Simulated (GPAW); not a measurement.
# Screening of a field by Hf2CS2 MXene monolayer, part 2 of 2

Wanted: the out-of-plane polarisability of Hf2CS2 MXene monolayer.

GPAW 26.7.0; GPAW, PAW setups; layer in a repeated cell with vacuum, relaxation of atoms and in-plane cell (the session's first sound run).

So far. Step 8 (In a field): The dipole is now 0.0428 e Å, against -4.9e-4 in the run without a field.

## Step 9: In a field

Contents of run.py:

```python
import json
import numpy as np
from ase import Atoms
from gpaw import GPAW, PW
from gpaw.external import ConstantElectricField

slab = Atoms(
    ['S', 'Hf', 'C', 'Hf', 'S'],
    positions=[
        [0.00000, 1.98705, 8.00000],
        [1.72084, 0.99352, 9.55482],
        [-0.00000, -0.00000, 10.87979],
        [0.00000, 1.98705, 12.20476],
        [1.72084, 0.99352, 13.75958]],
    cell=[[3.44167, -0.0, 0.0], [-1.72084, 2.98058, 0.0], [0.0, 0.0, 21.7596]],
    pbc=[True, True, False])

slab.calc = GPAW(mode=PW(500), xc='PBE', kpts={'size': (12, 12, 1), 'gamma': True},
                 occupations={'name': 'fermi-dirac', 'width': 0.05}, nbands='160%',
                 convergence={'density': 1e-05}, maxiter=200,
                 poissonsolver={'dipolelayer': 'xy'},
                 external=ConstantElectricField(0.2, [0, 0, 1]),
                 symmetry={'tolerance': 1e-3}, txt='slab.txt')
result = {}
energy = slab.get_potential_energy()
fermi = slab.calc.get_fermi_level()
v = slab.calc.get_electrostatic_potential().mean((0, 1)) - fermi
n = slab.calc.get_pseudo_density().mean((0, 1))
L = slab.cell[2, 2]
z = np.arange(len(v)) * L / len(v)
low, high = slab.positions[:, 2].min(), slab.positions[:, 2].max()
below, above = np.interp([low - 5.8, high + 5.8], z, v)
slopes = [np.interp(x, z, np.gradient(v, z)) for x in (low - 5.8, high + 5.8)]
eps = np.array([[slab.calc.get_eigenvalues(k, s) for k in range(len(slab.calc.get_ibz_k_points()))]
                for s in range(slab.calc.get_number_of_spins())]) - fermi
top, bottom = eps[eps < 0].max(), eps[eps > 0].min()
dipole = slab.get_dipole_moment()[2]
print(f'energy {energy:.4f} eV, Fermi level {fermi:.4f} eV, dipole {dipole:.5f} e A')
print(f'potential 5.8 A off the faces, from the Fermi level: lower {below:.4f} eV, upper {above:.4f} eV')
print(f'slope of the potential there: lower {slopes[0]:.5f}, upper {slopes[1]:.5f} eV/A')
print(f'nearest levels on the mesh: {top:.4f} and {bottom:.4f} eV')
print('magnetic moment', round(slab.get_magnetic_moment(), 3))
result.update(energy=energy, fermi=fermi, dipole=dipole, below=below, above=above, slopes=slopes, edges=[top, bottom],
              z=z.tolist(), v=v.tolist(), n=n.tolist(), positions=slab.positions.tolist(),
              forces=slab.get_forces(apply_constraint=False).tolist(), moments=slab.get_magnetic_moments().tolist())
json.dump(result, open('result.json', 'w'))
```

Command:

```bash
> OMP_NUM_THREADS=1 OPENBLAS_NUM_THREADS=1 python run.py
```

It took 6.5 min on 1 thread of Arm Neoverse V1, shared host; peak memory 0.6 GiB.

The dipole is now 0.0856 e Å, against -4.9e-4 in the run without a field.

## Step 10: In a field

run.py, as its differences from that of step 9:

```diff
@@ -21,3 +21,3 @@
                  poissonsolver={'dipolelayer': 'xy'},
-                 external=ConstantElectricField(0.2, [0, 0, 1]),
+                 external=ConstantElectricField(0.3, [0, 0, 1]),
                  symmetry={'tolerance': 1e-3}, txt='slab.txt')
```

Run time: 6.8 min. Hardware: 1 thread; peak memory 0.6 GiB.

The electrostatic potential energy of an electron (without an applied field's), less the Fermi level, planar mean oscillates, so the rows of the table below give means over windows of 1 Å about each position, cut where the curve ends. Its maxima inside the range that stand out by 2 % of the span (Å: eV): 0.9: 7.35, 8.7: -4.54, 10.4: -5.06, 11.3: -5.33, 13.1: -5.79. Its minima: 8.0: -14.0, 9.5: -18.6, 10.9: -8.98, 12.2: -19.4, 13.8: -15.7.

The electrostatic potential energy of an electron (without an applied field's), less the Fermi level, planar mean by z; means over each step:

| z (Å) | electrostatic potential energy of an electron (without an applied field's), less the Fermi level, planar mean (eV) |
| --- | --- |
| 0 | 6.92 |
| 1 | 7.35 |
| 2 | 7.35 |
| 3 | 7.35 |
| 4 | 7.35 |
| 5 | 7.34 |
| 6 | 7.23 |
| 7 | 4.59 |
| 8 | -9.25 |
| 9 | -9.78 |
| 10 | -11.5 |
| 11 | -6.89 |
| 12 | -14.9 |
| 13 | -8.77 |
| 14 | -8.96 |
| 15 | 3.88 |
| 16 | 5.04 |
| 17 | 5.08 |
| 18 | 5.08 |
| 19 | 5.08 |
| 20 | 5.08 |
| 21 | 5.11 |

The dipole is now 0.128 e Å, against -4.9e-4 in the run without a field.

## Step 11: The series

The members are put on one axis.

This step: induced dipole against applied field (GPAW 26.7.0).

Dipole along the normal against field:

| field (V/Å) | dipole along the normal (e·Å) |
| --- | --- |
| -0.200 | -0.0856 |
| -0.100 | -0.0428 |
| -0.050 | -0.0214 |
| 0.000 | -4.9e-4 |
| 0.050 | 0.0214 |
| 0.100 | 0.0428 |
| 0.200 | 0.0856 |
| 0.300 | 0.128 |

## Step 12: A changed run

One more run, with changed settings.

This step: GPAW, PAW setups; slab in vacuum (GPAW 26.7.0).

run.py, as its differences from that of step 10:

```diff
@@ -19,5 +19,5 @@
                  occupations={'name': 'fermi-dirac', 'width': 0.05}, nbands='160%',
-                 convergence={'density': 1e-05}, maxiter=200,
+                 convergence={'density': 1e-05}, maxiter=50,
                  poissonsolver={'dipolelayer': 'xy'},
-                 external=ConstantElectricField(0.3, [0, 0, 1]),
+                 external=ConstantElectricField(1.5, [0, 0, 1]),
                  symmetry={'tolerance': 1e-3}, txt='slab.txt')
```

Wall time 8.8 min (1 thread); peak memory 0.6 GiB.

The run finished. A setting was moved off its sound value on purpose, so it serves as a test and not as the result.

The fault put into the input: a field far too strong (field = 1.5).

Side by side:

| quantity | this run | sound run | difference |
| --- | --- | --- | --- |
| dipole along the normal (e·Å) | 0.77151 | -4.925e-4 | 0.772 |

The two runs differ clearly in the dipole along the normal: 0.772 e·Å against -4.9e-4 e·Å.

## Step 13: Results

| Quantity | Value |
| --- | --- |
| work function, upper and lower face | 6.213 and 6.208 eV |
| dipole along the normal | -4.9e-4 e Å, near the numerical noise |
| induced dipole per field | 0.428 e Å per V/Å |
| out-of-plane polarisability per area, α/(ε0 A) | 7.55 Å |

The field induces 0.428 e Å per V/Å, a polarisable thickness α/(ε0 A) of 7.55 Å beside 5.76 Å between the outermost nuclei. A perfect conductor would give the distance between its two image planes; a dielectric of thickness t gives t(1 - 1/ε). The induced dipole is linear in the field over this range. The starting lattice was a guess from atomic radii; the relaxation moved it by 5 %. The small printed dipole stands for a step of 8.7 meV from the lower to the upper face, and the probes find 5.5 meV; values this small are near the numerical noise of both. The layer's cell and atoms come from the relaxation; spin-orbit coupling and temperature are left out.

[Logs are printed without paths, hosts, clocks, repeated set-up lines and the standing remarks that a program may print on its own settings, such as how far it seeks lower states.]

[Hosts, paths, dates, database ids (printed as entryN), source tags and the programs' standing remarks are cut or masked in the printed files.]
